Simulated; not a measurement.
# Is SrCuSn in the AlB2 type a stable metal?

The plan: relax SrCuSn in the AlB2 type, check its phonons, and, if the lattice is stable, compute its Eliashberg function and ρ(T).

Method: DFT PBEsol, scalar-relativistic, plane waves, PAW; PAW set soft_1.

The structure was built from a prototype and need not be the compound's stable phase.

## Step 1: Set-up

It takes space group P-6m2 (No. 187, hexagonal). Conventional cell: a = 4.709 Å, b = 4.709 Å, c = 4.944 Å, α = 90.00°, β = 90.00°, γ = 120.00°. Nearest to Sr lie 6 Sn at 3.67 Å and 6 Cu at 3.67 Å. Sn has 3 Cu at 2.72 Å and 6 Sr at 3.67 Å nearest. Nearest to Cu lie 3 Sn at 2.72 Å and 6 Sr at 3.67 Å. Farther neighbours are not listed.

## Step 2: Relaxing cell and atoms

Lattice constant and positions set the bands and the force constants, so the cell is relaxed first.

input.yaml reads:

```yaml
crystal:
  lattice:
    - [4.70897, 0.0, 0.0]
    - [-2.35448, 4.07808, 0.0]
    - [0.0, 0.0, 4.94442]
  atoms:
    - { symbol: Sr, position: [0.0, 0.0, 0.0] }
    - { symbol: Sn, position: [0.33333333, 0.66666667, 0.5] }
    - { symbol: Cu, position: [0.66666667, 0.33333333, 0.5] }
kpoints:
  mp_grid: { grid: [9, 9, 6] }
hamiltonian:
  xc: pbesol
  pseudopotentials: { kind: paw, paw: { folder: soft_1 }, xc_functional: pbe }
scf:
  occupations: { method: gaussian, width: 0.1 }
output:
  forces: true
  stress: true
  eigenvalues: true
relax:
  adjacent_minimum: "off"
  f_tol: 0.005
  max_steps: 80
  cell: { stress_tol: 0.05 }
```

Launch:

```sh
dft run input.yaml --threads 4 --pin off --max-ram 12288MiB --backend cpu --events-out ev --progress --plain --runs-dir out
```

Numbers of over 12 decimals in the logs are rounded to 6 here.

Output:

```text
Engine: dft, x86_64-unknown-linux-gnu
Pseudopotentials: kind: paw
Pseudopotential: Sr, paw, valence charge 10, recommended cutoff 420 eV (normal), soft_1/Sr.paw
Pseudopotential: Sn, paw, valence charge 14, recommended cutoff 420 eV (normal), soft_1/Sn.paw
Pseudopotential: Cu, paw, valence charge 19, recommended cutoff 420 eV (normal), soft_1/Cu.paw
Functional definition: PBEsol
  exchange = pbesol_x
  correlation = pbesol_c
Crystal: 3 atoms, lattice volume = 94.950 Å³
Basis set: ecut = 420 eV, 1871 PW (Γ), exchange–correlation on 64×64×72 points (8 copies of the dense FFT grid, shifted against one another)
Bands: 26, of which v1, the nominal top of the filled ones, is band 22 counted from 1 (21 counted from 0)
Symmetry: 12 space group operations
Space group: P-6m2 (ITA 187), of the structure as read, at distance tolerance 4.6e-5 Å
k-points: 48 of 486 (time reversal used)
Non-local potential: Sr, projectors of the file, l = 0: 3, l = 1: 2, l = 2: 2
Non-local potential: Sn, projectors of the file, l = 0: 2, l = 1: 2, l = 2: 2, l = 3: 1
Non-local potential: Cu, projectors of the file, l = 0: 3, l = 1: 2, l = 2: 3, l = 3: 1
PAW form: soft (Blöchl's): semilocal exchange-correlation on the pseudo side does not see the compensation charge
PAW frozen core: Sr, regenerated for the run's functional, and the local potential with it (the file was generated under x = pbe(κ = 0.804, μ = 0.219515), c = pbe(β = 0.066725))
PAW frozen core: Sn, regenerated for the run's functional, and the local potential with it (the file was generated under x = pbe(κ = 0.804, μ = 0.219515), c = pbe(β = 0.066725))
PAW frozen core: Cu, regenerated for the run's functional, and the local potential with it (the file was generated under x = pbe(κ = 0.804, μ = 0.219515), c = pbe(β = 0.066725))
PAW one-centre angular grid: Sr, 110 points (default); XC on 64 Gauss nodes
PAW one-centre angular grid: Sn, 590 points (default); XC on 64 Gauss nodes
PAW one-centre angular grid: Cu, 590 points (default); XC on 64 Gauss nodes
Initial density: superposition of atomic densities (chi_scale 0.1, normalization cell, long waves kept (reshape's long-wave potential 0.00 eV rms))
Initial wavefunctions: pseudopotential atomic-orbital guess
Functional: x = pbesol(κ = 0.804, μ = 0.123457), c = pbesol(β = 0.046)
SCF iter   1: F=—  HF=-16037.882273 eV  |F-HF|=—  |Δ(HF+E_count)|=         —  Δρ=4.00e-1  dr2=1.30e2  ethr=3.10e-3  ⟨swp⟩=7.9  Hψ=6847  notcnv=0
preconditioner: auto → Kerker (q_TF=auto, 2.391 Å⁻¹)  [metal: Δε(μ)=0.011 eV  Ē_g=12.450 eV  σ=0.100 eV  W_gap=0.06  n_scr=20 (ndim 8)  ℏωp=21.9 eV  f_vac=0.000  D(μ)=10.65/eV (n_scr^D=144)]
SCF iter   2: F=—  HF=-16033.373246 eV  |F-HF|=—  |Δ(HF+E_count)|=    4.51e0  Δρ=1.86e-1  dr2=2.95e1  ethr=3.10e-3  ⟨swp⟩=4.0  Hψ=3027  notcnv=0  defer=3
SCF iter   3: F=—  HF=-16032.094755 eV  |F-HF|=—  |Δ(HF+E_count)|=    1.28e0  Δρ=6.76e-2  dr2=4.56e0  ethr=3.10e-3  ⟨swp⟩=2.4  Hψ=2128  notcnv=0  defer=12
SCF iter   4: F=—  HF=-16031.813552 eV  |F-HF|=—  |Δ(HF+E_count)|=   2.81e-1  Δρ=3.43e-2  dr2=1.24e0  ethr=3.10e-3  ⟨swp⟩=2.0  Hψ=1685  notcnv=0  defer=11
SCF iter   5: F=—  HF=-16031.705396 eV  |F-HF|=—  |Δ(HF+E_count)|=   1.08e-1  Δρ=1.82e-2  dr2=3.78e-1  ethr=2.88e-3  ⟨swp⟩=1.3  Hψ=1411  notcnv=0  defer=11
SCF iter   6: F=—  HF=-16031.648820 eV  |F-HF|=—  |Δ(HF+E_count)|=   5.66e-2  Δρ=6.11e-3  dr2=3.65e-2  ethr=8.79e-4  ⟨swp⟩=2.4  Hψ=1747  notcnv=0  defer=11
SCF iter   7: F=—  HF=-16031.645904 eV  |F-HF|=—  |Δ(HF+E_count)|=   2.92e-3  Δρ=1.31e-3  dr2=2.74e-3  ethr=8.50e-5  ⟨swp⟩=1.7  Hψ=1517  notcnv=0  defer=11
SCF iter   8: F=—  HF=-16031.645631 eV  |F-HF|=—  |Δ(HF+E_count)|=   2.73e-4  Δρ=2.71e-4  dr2=2.15e-4  ethr=6.37e-6  ⟨swp⟩=2.0  Hψ=1575  notcnv=0  defer=11
SCF iter   9: F=—  HF=-16031.645669 eV  |F-HF|=—  |Δ(HF+E_count)|=   3.81e-5  Δρ=5.91e-4  dr2=3.98e-4  ethr=5.01e-7  ⟨swp⟩=2.1  Hψ=2050  notcnv=0  defer=11
SCF iter  10: F=—  HF=-16031.645598 eV  |F-HF|=—  |Δ(HF+E_count)|=   7.11e-5  Δρ=2.09e-4  dr2=4.10e-5  ethr=5.01e-7  ⟨swp⟩=2.0  Hψ=1640  notcnv=0  defer=11
SCF iter  11: F=—  HF=-16031.645601 eV  |F-HF|=—  |Δ(HF+E_count)|=   3.37e-6  Δρ=1.41e-4  dr2=1.64e-5  ethr=9.54e-8  ⟨swp⟩=1.0  Hψ=1246  notcnv=0  defer=11
SCF iter  12: F=—  HF=-16031.645599 eV  |F-HF|=—  |Δ(HF+E_count)|=   2.13e-6  Δρ=1.51e-5  dr2=3.32e-7  ethr=3.82e-8  ⟨swp⟩=2.0  Hψ=1440  notcnv=0  defer=11
SCF iter  13: F=-16031.645599 eV  HF=-16031.645599 eV  |F-HF|=2.22e-8  |Δ(HF+E_count)|=   4.15e-8  Δρ=5.72e-6  dr2=2.32e-8  ethr=2.33e-10  ⟨swp⟩=9.4  Hψ=6755  notcnv=0
SCF 1 converged in 13 iterations: F = -16031.645599 eV  dr2 = 2.32e-8
  greatest PAW one-centre occupation: 1.000 electrons in one spin orbital (limit 2), on the Cu atom at site 2 (counted from 0), in its partial waves of l = 0
relax step   1: F+E_penalty+E_count = -16031.64559925 eV  Δ(F+E_penalty+E_count) = +0.000e0 eV  max|allowed force component| = 9.252e-17 eV/Å  Δτ_max = 0.0000 Å  P = -6.423 GPa  Ω = 94.950 Å³  (13 SCF iters, dr2 threshold 1.00e-7 eV, accepted)
Crystal: 3 atoms, lattice volume = 82.433 Å³
Basis set: ecut = 420 eV, 1629 PW (Γ), exchange–correlation on 64×64×72 points (8 copies of the dense FFT grid, shifted against one another)
Initial density: handed on by an earlier stage of this run
Initial wavefunctions: those handed on with the density
iter 1 solved again at ethr=2.61e-3 eV; its pass at ethr=3.10e-3 eV (dr2=1.12e0 eV) is discarded
SCF iter   1: F=—  HF=-16032.156683 eV  |F-HF|=—  |Δ(HF+E_count)|=         —  Δρ=4.08e-2  dr2=1.13e0  ethr=2.61e-3  ⟨swp⟩=1.0  Hψ=7496  notcnv=0
preconditioner: auto → Kerker (q_TF=auto, 2.448 Å⁻¹)  [metal: Δε(μ)=0.041 eV  Ē_g=13.623 eV  σ=0.100 eV  W_gap=0.22  n_scr=20 (ndim 8)  ℏωp=23.5 eV  f_vac=0.000  D(μ)=1.67/eV (n_scr^D=8)]
SCF iter   2: F=—  HF=-16032.038548 eV  |F-HF|=—  |Δ(HF+E_count)|=   1.18e-1  Δρ=8.09e-3  dr2=9.98e-2  ethr=2.61e-3  ⟨swp⟩=2.0  Hψ=1716  notcnv=0
SCF iter   3: F=—  HF=-16032.017343 eV  |F-HF|=—  |Δ(HF+E_count)|=   2.12e-2  Δρ=5.58e-3  dr2=4.50e-2  ethr=2.32e-4  ⟨swp⟩=1.0  Hψ=1634  notcnv=0
SCF iter   4: F=—  HF=-16032.011024 eV  |F-HF|=—  |Δ(HF+E_count)|=   6.32e-3  Δρ=1.51e-3  dr2=5.08e-3  ethr=1.05e-4  ⟨swp⟩=2.0  Hψ=1489  notcnv=0
SCF iter   5: F=—  HF=-16032.010588 eV  |F-HF|=—  |Δ(HF+E_count)|=   4.36e-4  Δρ=6.90e-4  dr2=3.82e-4  ethr=1.18e-5  ⟨swp⟩=2.0  Hψ=1615  notcnv=0  defer=3
SCF iter   6: F=—  HF=-16032.010534 eV  |F-HF|=—  |Δ(HF+E_count)|=   5.38e-5  Δρ=1.54e-4  dr2=3.31e-5  ethr=8.88e-7  ⟨swp⟩=2.2  Hψ=1766  notcnv=0  defer=6
[...]
SCF 3 converged in 8 iterations: F = -16032.041310 eV  dr2 = 1.30e-7
relax step   3: F+E_penalty+E_count = -16032.04130967 eV  Δ(F+E_penalty+E_count) = -3.078e-2 eV  max|allowed force component| = 1.234e-16 eV/Å  Δτ_max = 0.0000 Å  P = +1.049 GPa  Ω = 76.803 Å³  energy of the carried Pulay correction = +2.258e-3 eV  (8 SCF iters, dr2 threshold 3.00e-7 eV, accepted)
[...]
relax step   4: F+E_penalty+E_count = -16032.05377936 eV  Δ(F+E_penalty+E_count) = -1.247e-2 eV  max|allowed force component| = 1.234e-16 eV/Å  Δτ_max = 0.0000 Å  P = +0.173 GPa  Ω = 77.638 Å³  energy of the carried Pulay correction = +2.131e-3 eV  (7 SCF iters, dr2 threshold 3.00e-7 eV, accepted)
[...]
relax step   5: F+E_penalty+E_count = -16032.05425125 eV  Δ(F+E_penalty+E_count) = -4.719e-4 eV  max|allowed force component| = 1.789e-16 eV/Å  Δτ_max = 0.0000 Å  P = -0.865 GPa  Ω = 77.419 Å³  energy of the carried Pulay correction = +2.106e-3 eV  (8 SCF iters, dr2 threshold 3.00e-7 eV, accepted)
[...]
relax step   6: F+E_penalty+E_count = -16032.06273398 eV  Δ(F+E_penalty+E_count) = -8.483e-3 eV  max|allowed force component| = 1.419e-16 eV/Å  Δτ_max = 0.0000 Å  P = -0.275 GPa  Ω = 77.110 Å³  energy of the carried Pulay correction = +2.167e-3 eV  (7 SCF iters, dr2 threshold 3.00e-7 eV, accepted)
[...]
relax step   7: F+E_penalty+E_count = -16032.06201640 eV  Δ(F+E_penalty+E_count) = +7.176e-4 eV  max|allowed force component| = 1.110e-16 eV/Å  Δτ_max = 0.0000 Å  P = +0.218 GPa  Ω = 77.047 Å³  energy of the carried Pulay correction = +2.196e-3 eV  (7 SCF iters, dr2 threshold 3.00e-7 eV, rejected (line search))
[...]
relax step   8: F+E_penalty+E_count = -16032.06392442 eV  Δ(F+E_penalty+E_count) = -1.190e-3 eV  max|allowed force component| = 7.401e-17 eV/Å  Δτ_max = 0.0000 Å  P = +0.019 GPa  Ω = 76.922 Å³  energy of the carried Pulay correction = +2.201e-3 eV  (11 SCF iters, accepted)
[...]
relax step   9: F+E_penalty+E_count = -16032.06393068 eV  Δ(F+E_penalty+E_count) = -6.257e-6 eV  max|allowed force component| = 3.084e-17 eV/Å  Δτ_max = 0.0000 Å  P = -0.017 GPa  Ω = 77.016 Å³  energy of the carried Pulay correction = +2.189e-3 eV  (7 SCF iters, dr2 threshold 7.10e-9 eV, accepted)
Basis set: ecut = 420 eV, 1521 PW (Γ), exchange–correlation on 64×64×60 points (8 copies of the dense FFT grid, shifted against one another)
Initial wavefunctions: pseudopotential atomic-orbital guess (no wavefunctions were taken with the density)
iter 1 solved again at ethr=4.99e-6 eV; its pass at ethr=3.10e-3 eV (dr2=2.14e-3 eV) is discarded
SCF iter   1: F=—  HF=-16032.061978 eV  |F-HF|=—  |Δ(HF+E_count)|=         —  Δρ=1.63e-4  dr2=6.25e-6  ethr=4.99e-6  ⟨swp⟩=3.5  Hψ=9515  notcnv=0
eigensolver tolerance schedule: the retry pair's looser diagonalisation over-reported the residual by 342.03 of it (diagonalisation noise at 1.23 of the residual, at the tolerance the schedule requests for it); recorded, not acted on — ethr = c·dr2/N_el stays at c = 1.0e-1
preconditioner: auto → Kerker (q_TF=auto, 2.476 Å⁻¹)  [metal: Δε(μ)=0.075 eV  Ē_g=14.044 eV  σ=0.100 eV  W_gap=0.36  n_scr=20 (ndim 8)  ℏωp=24.3 eV  f_vac=0.000  D(μ)=1.35/eV (n_scr^D=8)]
SCF iter   2: F=—  HF=-16032.062002 eV  |F-HF|=—  |Δ(HF+E_count)|=   2.39e-5  Δρ=6.40e-4  dr2=1.94e-4  ethr=1.45e-8  ⟨swp⟩=3.2  Hψ=2753  notcnv=0
SCF iter   3: F=—  HF=-16032.062017 eV  |F-HF|=—  |Δ(HF+E_count)|=   1.54e-5  Δρ=4.57e-4  dr2=8.63e-5  ethr=1.45e-8  ⟨swp⟩=3.0  Hψ=2531  notcnv=0
SCF iter   4: F=—  HF=-16032.061976 eV  |F-HF|=—  |Δ(HF+E_count)|=   4.08e-5  Δρ=4.42e-5  dr2=3.67e-7  ethr=1.45e-8  ⟨swp⟩=2.6  Hψ=2329  notcnv=0
SCF iter   5: F=—  HF=-16032.061977 eV  |F-HF|=—  |Δ(HF+E_count)|=   5.85e-7  Δρ=9.52e-6  dr2=1.40e-8  ethr=8.54e-10  ⟨swp⟩=2.0  Hψ=2271  notcnv=0
SCF iter   6: F=—  HF=-16032.061977 eV  |F-HF|=—  |Δ(HF+E_count)|=   2.51e-8  Δρ=1.57e-6  dr2=9.78e-10  ethr=3.25e-11  ⟨swp⟩=2.4  Hψ=2004  notcnv=0
SCF iter   7: F=—  HF=-16032.061977 eV  |F-HF|=—  |Δ(HF+E_count)|=  3.97e-10  Δρ=3.38e-7  dr2=1.98e-10  ethr=2.27e-12  ⟨swp⟩=2.0  Hψ=2018  notcnv=0
SCF iter   8: F=—  HF=-16032.061977 eV  |F-HF|=—  |Δ(HF+E_count)|=  5.09e-11  Δρ=1.42e-7  dr2=3.88e-11  ethr=1.00e-12  ⟨swp⟩=2.0  Hψ=1938  notcnv=0
SCF iter   9: F=-16032.061977 eV  HF=-16032.061977 eV  |F-HF|=5.46e-12  |Δ(HF+E_count)|=  7.28e-12  Δρ=9.71e-8  dr2=7.90e-12  ethr=1.00e-12  ⟨swp⟩=7.0  Hψ=6052  notcnv=0
SCF 10 converged in 9 iterations: F = -16032.061977 eV  dr2 = 7.90e-12
relax step  10: F+E_penalty+E_count = -16032.06197697 eV  Δ(F+E_penalty+E_count) = +1.954e-3 eV  max|allowed force component| = 2.467e-17 eV/Å  Δτ_max = 0.0000 Å  P = -0.027 GPa  Ω = 77.016 Å³  stress off target by 2.76e-2 GPa  SCF on the basis re-selected at this cell (its energy is not comparable with the rows above)  (9 SCF iters)
basis re-selected at this cell: Δ(F+E_penalty+E_count) = +1.954e-3 eV, ΔP = -0.010 GPa vs the last step (what re-selecting the basis moved, of the pressure what is left beyond the Pulay correction that the steps carried, after the strain that the cell walked since its last selection, with what the two solves' SCF thresholds leave and, on support functions, any second-order correction that the steps lacked; it is no measure of the basis error at this ecutwfc). The dense FFT grid was sized anew with the basis: this SCF ran on 32×32×30 points, the steps before it on 32×32×36, so part of this shift can come from that change (see relax.cell in the input reference). [rest of the remark cut]
SCF converged after 9 iterations
Free energy (F): -16032.061977 eV
Harris-Foulkes:  -16032.061977 eV  (|F-HF|=5.46e-12)
Internal energy: -16032.055247 eV  (E = F + TS)
E sigma→0 (E₀):  -16032.058612 eV
Entropy (-TS):   -0.006730 eV (-2.243 meV/atom)
Fermi energy:    9.652676 eV
--- Per-component energies (eV) ---
  E_band       = -662.036629
  E_kinetic    = 665.249250
  E_local      = -8042.301834  (includes V_loc(G=0)·N_el)
  E_nonlocal   = 1274.888534
  E_hartree    = 3438.541489
  E_xc         = -366.946950
  E_vxc        = -324.602681  (∫ρ·V_xc dr)
  E_paw        = -8717.677050  (= ΣΔE_a)
  E_vpaw       = -1112.354485  (= ΣTr[D̂ρ^β])
  E_aug_tail   = 0.001364  (compensation charges beyond the density's cutoff)
  E_ewald      = -4284.435441
  E_core_change = 0.625390  (= ΣΔE_core)
  E_smearing   = -0.006730  (= −TS)
  E_closure    = -0.000000  (closes the sum)
  Σ components = -16032.061977   (vs F -16032.061977, Δ=0.00e0)
--- Forces (eV/Å), atoms counted from 1 ---
  atom   1  Sr     0.00000000     0.00000000     0.00000000
  atom   2  Sn    -0.00000000     0.00000000     0.00000000
  atom   3  Cu     0.00000000    -0.00000000     0.00000000
  max |Σ_I F_I| component: 3.70e-17 eV/Å
--- Stress (GPa, compression-positive) ---
       -0.026969       0.000000       0.000000
       -0.000000      -0.026969       0.000000
        0.000000       0.000000      -0.027584
  P = ⅓ Tr σ = -0.0272 GPa (-0.272 kbar)
--- Band table (eV; the first three rows and the last of 48) ---
  k-point 0: bands = [... 18 lower, 6.8979, 9.9616, 10.0716, 10.0716, 10.9240, 11.6884, 14.2655, 14.2655]
  k-point 1: bands = [... 18 lower, 6.8861, 8.6092, 10.2768, 10.2768, 11.7271, 12.2408, 13.0829, 13.0829]
  k-point 2: bands = [... 18 lower, 6.8588, 7.3289, 10.8273, 10.8273, 12.3757, 12.3757, 12.4015, 13.4976]
  k-point 47: bands = [... 18 lower, 7.0375, 7.1079, 7.9973, 8.6740, 10.0167, 13.2151, 14.7103, 15.2380]
--- Relaxed structure (9 steps of the walk, 8 accepted, 1 SCFs on fresh bases) ---
  F+E_penalty+E_count = -16032.06197697 eV   max|allowed force component| = 2.467e-17 eV/Å   (the final SCF, on the basis selected at the relaxed cell)
  cell:  # Å, volume = 77.0157 Å³
    - [4.499834, -2.758546845738974e-6, 0.0]
    - [-2.249915, 3.896972, 0.0]
    - [0.0, 0.0, 4.391932]
  atoms:
    - { symbol: Sr, position: [0, 0, 0.0] }
    - { symbol: Sn, position: [0.333333, 0.666667, 0.5] }
    - { symbol: Cu, position: [0.666667, 0.333333, 0.5] }
```

Wall time 44 s (4 threads of Intel Xeon Platinum 8488C (Sapphire Rapids), shared host); peak memory 0.68 GiB.

Relaxation path:

| step | energy less that of the first step (eV) | largest force component (eV/Å) | pressure (GPa) | volume (Å³) |
| --- | --- | --- | --- | --- |
| 1 | 0.0000 | 0.0000 | -6.42 | 94.95 |
| 2 | -0.3649 | 0.0000 | -2.20 | 82.43 |
| 3 | -0.3957 | 0.0000 | 1.05 | 76.80 |
| 4 | -0.4082 | 0.0000 | 0.17 | 77.64 |
| 5 | -0.4087 | 0.0000 | -0.87 | 77.42 |
| 6 | -0.4171 | 0.0000 | -0.27 | 77.11 |
| 7 | -0.4164 | 0.0000 | 0.22 | 77.05 |
| 8 | -0.4183 | 0.0000 | 0.02 | 76.92 |
| 9 | -0.4183 | 0.0000 | -0.02 | 77.02 |
| 10* | -0.4164 | 0.0000 | -0.03 | 77.02 |

Relaxation steps marked * repeat the geometry before them on a plane-wave basis chosen anew for their cell, so energy and pressure can jump there. Relaxation step 7 was tried and not accepted.

Forces are held to the 12 operations that the run works with; a distortion that breaks them can't arise in this run.

| conventional cell, symmetrised | before | after | change |
| --- | --- | --- | --- |
| a (Å) | 4.709 | 4.500 | -4.4 % |
| b (Å) | 4.709 | 4.500 | -4.4 % |
| c (Å) | 4.944 | 4.392 | -11.2 % |
| volume (Å³/atom) | 31.65 | 25.67 | -18.9 % |

Final coordinates:

```xyz
3
Lattice="4.4998 0.0000 0.0000 -2.2499 3.8970 0.0000 0.0000 0.0000 4.3919" Properties=species:S:1:pos:R:3 pbc="T T T"
Sr    0.0000    0.0000    0.0000
Sn    0.0000    2.5980    2.1960
Cu    2.2499    1.2990    2.1960
```

This step gave:

| Item | Value |
| --- | --- |
| pressure | -0.02717 GPa |
| volume per atom | 25.67 Å³/atom |
| metallic on mesh | yes |
| gap on the k-mesh | 0 eV |

The largest force is now zero by symmetry and the largest stress component 0.028 GPa.

## Step 3: Relaxation

The cell moved far, so the relaxation is started again from the new cell to confirm it.

input.yaml, the sections that differ from step 2:

```yaml
crystal:
  lattice:
    - [4.4998341067, -2.7585e-06, 0.0]
    - [-2.2499146644, 3.8969720285, 0.0]
    - [0.0, 0.0, 4.3919324775]
  atoms:
    - { symbol: Sr, position: [0.0, 0.0, 0.0] }
    - { symbol: Sn, position: [0.3333333333, 0.6666666667, 0.5] }
    - { symbol: Cu, position: [0.6666666667, 0.3333333333, 0.5] }
kpoints:
  mp_grid: { grid: [9, 9, 8] }
# hamiltonian, scf, output, relax: as in step 2
```

Output:

```text
[the first part of the log is left out]
  E_paw        = -8718.218047  (= ΣΔE_a)
  E_vpaw       = -1113.294293  (= ΣTr[D̂ρ^β])
  E_aug_tail   = 0.001221  (compensation charges beyond the density's cutoff)
  E_ewald      = -4420.990496
  E_core_change = 0.625390  (= ΣΔE_core)
  E_smearing   = -0.004449  (= −TS)
  E_closure    = -0.000000  (closes the sum)
  Σ components = -16032.070673   (vs F -16032.070673, Δ=0.00e0)
[...]
--- Stress (GPa, compression-positive) ---
       -0.042140       0.000000       0.000000
       -0.000000      -0.042140       0.000000
       -0.000000       0.000000       0.030012
  P = ⅓ Tr σ = -0.0181 GPa (-0.181 kbar)
--- Band table (eV; the first three rows and the last of 60) ---
[...]
--- Relaxed structure (9 steps of the walk, 8 accepted, 1 SCFs on fresh bases) ---
[...]
cell:  # Å, volume = 74.1403 Å³
    - [4.637610, -2.842971258552704e-6, 0]
    - [-2.318803, 4.016290, 4.5476251140721216e-18]
    - [0, 5.1252260185532334e-18, 3.980476]
  atoms:
    - { symbol: Sr, position: [0, 0, 0] }
    - { symbol: Sn, position: [0.333333, 0.666667, 0.5] }
    - { symbol: Cu, position: [0.666667, 0.333333, 0.5] }
```

Run time: 42 s. Hardware: 4 threads; peak memory 0.65 GiB.

Step by step:

| step | energy less that of the first step (eV) | largest force component (eV/Å) | pressure (GPa) | volume (Å³) |
| --- | --- | --- | --- | --- |
| 1 | 0.0000 | 0.0000 | 0.01 | 77.02 |
| 2 | -0.0005 | 0.0000 | -0.01 | 76.94 |
| 3 | -0.0016 | 0.0000 | 0.22 | 75.93 |
| 4 | -0.0019 | 0.0000 | -0.31 | 76.35 |
| 5 | -0.0031 | 0.0000 | -0.32 | 75.89 |
| 6 | -0.0091 | 0.0000 | 0.15 | 73.73 |
| 7 | -0.0042 | 0.0000 | 0.29 | 74.75 |
| 8 | -0.0092 | 0.0000 | 0.01 | 74.35 |
| 9 | -0.0099 | 0.0000 | -0.01 | 74.14 |
| 10 | -0.0096 | 0.0000 | -0.02 | 74.14 |

The log counts 1 steps on a newly chosen plane-wave basis, not all of them marked here; energy and pressure can jump at such steps. Relaxation step 7 was tried and not accepted.

| conventional cell, symmetrised | before | after | change |
| --- | --- | --- | --- |
| a (Å) | 4.500 | 4.638 | +3.1 % |
| b (Å) | 4.500 | 4.638 | +3.1 % |
| c (Å) | 4.392 | 3.980 | -9.4 % |
| volume (Å³/atom) | 25.67 | 24.71 | -3.7 % |

The relaxed structure:

```
Sr Sn Cu
1.0
     4.63761    0.00000    0.00000
    -2.31880    4.01629    0.00000
     0.00000    0.00000    3.98048
Sr Sn Cu
1 1 1
Direct
  0.00000 0.00000 0.00000
  0.33333 0.66667 0.50000
  0.66667 0.33333 0.50000
```

Numbers from this step:

| Property | Result |
| --- | --- |
| pressure | -0.01809 GPa |
| volume per atom | 24.71 Å³/atom |

The largest force is now zero by symmetry and the largest stress component 0.042 GPa.

(Part 1 of 3 ends here.)

[Logs are printed without paths, hosts, clocks, repeated set-up lines and the standing remarks that a program may print on its own settings, such as how far it seeks lower states.]

[Hosts, paths, dates, database ids (printed as entryN), source tags and the programs' standing remarks are cut or masked in the printed files.]
